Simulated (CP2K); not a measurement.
# Near-edge X-ray absorption of cyclopentanone by TDDFT, part 2 of 2

Where do the core excitations of cyclopentanone lie (O K edge), and which settings decide that?

CP2K 2026.2; core excitations of cyclopentanone by linear-response TDDFT with core-valence separation.

So far. Step 2 (Geometry): The optimisation converged. Bond lengths (Å): O1–C2 1.220, C2–C3 1.531, C2–C6 1.531, C3–C4 1.536, C4–C5 1.546, C5–C6 1.535, C–H 1.097 to 1.103. Step 4 (GW2X correction, O K edge): Against PBEh(45%) in aug-cc-pVDZ, the leading line moves by +4.89 eV, to 531.52 eV.

## 5. Another basis, O K edge

Level of this step: core excitations by linear-response TDDFT with core-valence separation, all-electron GAPW, PBEh(45%) (CP2K).

Changed: basis from aug-cc-pVDZ to 6-311G**.

File run.inp:

```
&GLOBAL
  PROJECT mol
  RUN_TYPE ENERGY
  PRINT_LEVEL LOW
  PREFERRED_DIAG_LIBRARY SCALAPACK
&END GLOBAL
&FORCE_EVAL
  &DFT
    BASIS_SET_FILE_NAME EMSL_BASIS_SETS
    POTENTIAL_FILE_NAME POTENTIAL
    AUTO_BASIS RI_XAS MEDIUM
    CHARGE 0
    &MGRID
      CUTOFF 300
      REL_CUTOFF 50
      NGRIDS 5
    &END MGRID
    &QS
      METHOD GAPW
    &END QS
    &POISSON
      PERIODIC NONE
      PSOLVER WAVELET
    &END POISSON
    &SCF
      SCF_GUESS ATOMIC
      EPS_SCF 1.0E-07
      MAX_SCF 60
    &END SCF
    &XC
      &XC_FUNCTIONAL
        &HYB_GGA_XC_PBEH
          _BETA 0.45
        &END HYB_GGA_XC_PBEH
      &END XC_FUNCTIONAL
      &HF
        FRACTION 0.45
        &MEMORY
          MAX_MEMORY 6000
        &END MEMORY
      &END HF
    &END XC
    &XAS_TDP
      &DONOR_STATES
        DEFINE_EXCITED BY_INDEX
        ATOM_LIST 1
        STATE_TYPES 1s
        N_SEARCH 6
        LOCALIZE
      &END DONOR_STATES
      TAMM_DANCOFF T
      N_EXCITED 30
      GRID O 150 200
      &KERNEL
        RI_REGION 3
        &XC_FUNCTIONAL
          &HYB_GGA_XC_PBEH
            _BETA 0.45
          &END HYB_GGA_XC_PBEH
        &END XC_FUNCTIONAL
        &EXACT_EXCHANGE
          FRACTION 0.45
        &END EXACT_EXCHANGE
      &END KERNEL
    &END XAS_TDP
    &LOCALIZE
    &END LOCALIZE
  &END DFT
  &SUBSYS
    &CELL
      ABC 13 13 13
      PERIODIC NONE
    &END CELL
    &TOPOLOGY
      &CENTER_COORDINATES
      &END CENTER_COORDINATES
    &END TOPOLOGY
    &COORD
      O     1.104271    2.293343   -0.405171
      C     0.580792    1.207612   -0.214615
      C     1.318711   -0.122635   -0.041061
      C     0.223660   -1.195747   -0.126074
      C    -1.035717   -0.488974    0.426733
      C    -0.923545    0.945551   -0.108573
      H     2.135938   -0.215701   -0.766813
      H     1.783004   -0.104318    0.959603
      H     0.470036   -2.111735    0.425114
      H     0.059602   -1.481999   -1.175990
      H    -1.002906   -0.480826    1.527024
      H    -1.965665   -0.991629    0.133601
      H    -1.336234    1.026525   -1.128323
      H    -1.411949    1.720533    0.494547
    &END COORD
    &KIND O
      BASIS_SET 6-311G**
      POTENTIAL ALL
    &END KIND
    &KIND C
      BASIS_SET 6-311G**
      POTENTIAL ALL
    &END KIND
    &KIND H
      BASIS_SET 6-311G**
      POTENTIAL ALL
    &END KIND
  &END SUBSYS
&END FORCE_EVAL
```

Launch:

```console
$ OMP_NUM_THREADS=2 cp2k.psmp -i run.inp -o run.out
```

Numbers of over 12 decimals in the logs are rounded to 6 here.

The program printed:

```text
 [... SCF ...]
 Total energy:                                              -270.351224
 [...]
  # Start of calculations for donor state of type 1s for atom   1 of kind O
    The following localized MO(s) have been associated with the donor state(s)
    based on the overlap with the components of a minimal STO basis:
                                             Spin   MO index     overlap(sum)
                                                1          1          0.99909
    The next best overlap for spin 1 is 0.00000 for MO with index    1
    Mulliken population analysis retricted to the associated MO(s) yields:
                                                  Spin  MO index     charge
                                                     1         1      1.000
    Calculations done:
    First singlet XAS excitation energy (eV):                525.961171
  !===========================================================================!
  !     End of TDDFPT driven X-rays absorption spectroscopy calculations      !
  !===========================================================================!
 ENERGY| Total FORCE_EVAL ( QS ) energy [hartree]           -270.351224
```

The job ended after 53 s (2 threads of Arm Neoverse V1, shared host; peak memory 1.4 GiB; 86 s of CPU time).

Against PBEh(45%) in aug-cc-pVDZ, the leading line moves by -0.67 eV, to 525.96 eV; the strength of O1's goes from 0.0428 to 0.0451. The next line of O1 over the strength cut lies 7.19 eV higher, against 7.32.

| atom | energy (eV) | states | strength, one atom |
| --- | --- | --- | --- |
| O1 (bonded to C) | 525.96 | 1 | 0.0451 |
|  | 533.15 | 2 | 0.0051 |
|  | 534.86 | 1 | 0.0016 |
|  | 534.95 | 1 | 0.0024 |

## 6. A changed run, O K edge

In this try the input is made faulty on purpose, to show what that does.

File run.inp:

```
&GLOBAL
  PROJECT mol
  RUN_TYPE ENERGY
  PRINT_LEVEL LOW
  PREFERRED_DIAG_LIBRARY SCALAPACK
&END GLOBAL
&FORCE_EVAL
  &DFT
    BASIS_SET_FILE_NAME EMSL_BASIS_SETS
    POTENTIAL_FILE_NAME POTENTIAL
    AUTO_BASIS RI_XAS MEDIUM
    CHARGE 0
    &MGRID
      CUTOFF 300
      REL_CUTOFF 50
      NGRIDS 5
    &END MGRID
    &QS
      METHOD GAPW
    &END QS
    &POISSON
      PERIODIC NONE
      PSOLVER WAVELET
    &END POISSON
    &SCF
      SCF_GUESS ATOMIC
      EPS_SCF 1.0E-07
      MAX_SCF 60
    &END SCF
    &XC
      &XC_FUNCTIONAL
        &HYB_GGA_XC_PBEH
          _BETA 0.45
        &END HYB_GGA_XC_PBEH
      &END XC_FUNCTIONAL
      &HF
        FRACTION 0.45
        &MEMORY
          MAX_MEMORY 6000
        &END MEMORY
      &END HF
    &END XC
    &XAS_TDP
      &DONOR_STATES
        DEFINE_EXCITED BY_INDEX
        ATOM_LIST 1
        STATE_TYPES 1s
        N_SEARCH 6
        LOCALIZE
      &END DONOR_STATES
      TAMM_DANCOFF T
      N_EXCITED 30
      GRID O 150 200
      &KERNEL
        RI_REGION 3
        &XC_FUNCTIONAL
          &HYB_GGA_XC_PBEH
            _BETA 0.45
          &END HYB_GGA_XC_PBEH
        &END XC_FUNCTIONAL
        &EXACT_EXCHANGE
          FRACTION 0.45
        &END EXACT_EXCHANGE
      &END KERNEL
    &END XAS_TDP
    &LOCALIZE
    &END LOCALIZE
  &END DFT
  &SUBSYS
    &CELL
      ABC 13 13 13
      PERIODIC NONE
    &END CELL
    &TOPOLOGY
      &CENTER_COORDINATES
      &END CENTER_COORDINATES
    &END TOPOLOGY
    &COORD
      O     1.104271    2.293343   -0.405171
      C     0.580792    1.207612   -0.214615
      C     1.318711   -0.122635   -0.041061
      C     0.223660   -1.195747   -0.126074
      C    -1.035717   -0.488974    0.426733
      C    -0.923545    0.945551   -0.108573
      H     2.135938   -0.215701   -0.766813
      H     1.783004   -0.104318    0.959603
      H     0.470036   -2.111735    0.425114
      H     0.059602   -1.481999   -1.175990
      H    -1.002906   -0.480826    1.527024
      H    -1.965665   -0.991629    0.133601
      H    -1.336234    1.026525   -1.128323
      H    -1.411949    1.720533    0.494547
    &END COORD
    &KIND O
      BASIS_SET 3-21G*
      POTENTIAL ALL
    &END KIND
    &KIND C
      BASIS_SET 3-21G*
      POTENTIAL ALL
    &END KIND
    &KIND H
      BASIS_SET 3-21G*
      POTENTIAL ALL
    &END KIND
  &END SUBSYS
&END FORCE_EVAL
```

The program printed:

```text
 [... SCF ...]
 Total energy:                                              -268.810094
 [...]
  # Start of calculations for donor state of type 1s for atom   1 of kind O
    The following localized MO(s) have been associated with the donor state(s)
    based on the overlap with the components of a minimal STO basis:
                                             Spin   MO index     overlap(sum)
                                                1          1          0.99496
    The next best overlap for spin 1 is 0.00000 for MO with index    1
    Mulliken population analysis retricted to the associated MO(s) yields:
                                                  Spin  MO index     charge
                                                     1         1      0.996
    Calculations done:
    First singlet XAS excitation energy (eV):                523.698060
  !===========================================================================!
  !     End of TDDFPT driven X-rays absorption spectroscopy calculations      !
  !===========================================================================!
 ENERGY| Total FORCE_EVAL ( QS ) energy [hartree]           -268.810094
```

Wall time 36 s (2 threads); peak memory 1.2 GiB.

The input has a fault: the basis is far too small. Against PBEh(45%) in aug-cc-pVDZ, the leading line moves by -2.93 eV, to 523.70 eV; the strength of O1's goes from 0.0428 to 0.0448. The next line of O1 over the strength cut lies 8.93 eV higher, against 7.32.

| atom | energy (eV) | states | strength, one atom |
| --- | --- | --- | --- |
| O1 (bonded to C) | 523.70 | 1 | 0.0448 |
|  | 532.63 | 1 | 0.0168 |
|  | 533.34 | 1 | 0.0027 |
|  | 533.68 | 1 | 0.0098 |

## 7. The O K edge level by level

| level | exact exchange (%) | O1 (eV) |
| --- | --- | --- |
| PBEh(45%) | 45 | 526.63 |
| PBEh(45%) + GW2X | 45 | 531.52 |

Leading lines.

## 8. Summary of results

```
O 1s ionisation energy, PBEh(45%) + GW2X  : O1 537.60 eV
O K edge, leading lines, PBEh(45%) + GW2X : O1 531.52 eV
```

**Reading.** Lines are vertical, at one geometry, with no vibrational structure. GW2X ionisation energies and lines can be off by 1 to 2 eV either way, and a good line position may hide errors that cancel. These values hold no scalar relativity, about 0.4 eV for O 1s. Rydberg lines, and the discretised continuum above threshold, depend on the basis and the box.

[Banner, clock and machine lines of the logs are left out without a mark of their own.]

[Logs are printed without paths, hosts, clocks, repeated set-up lines and the standing remarks that a program may print on its own settings, such as how far it seeks lower states.]

[Hosts, paths, dates, database ids (printed as entryN), source tags and the programs' standing remarks are cut or masked in the printed files.]
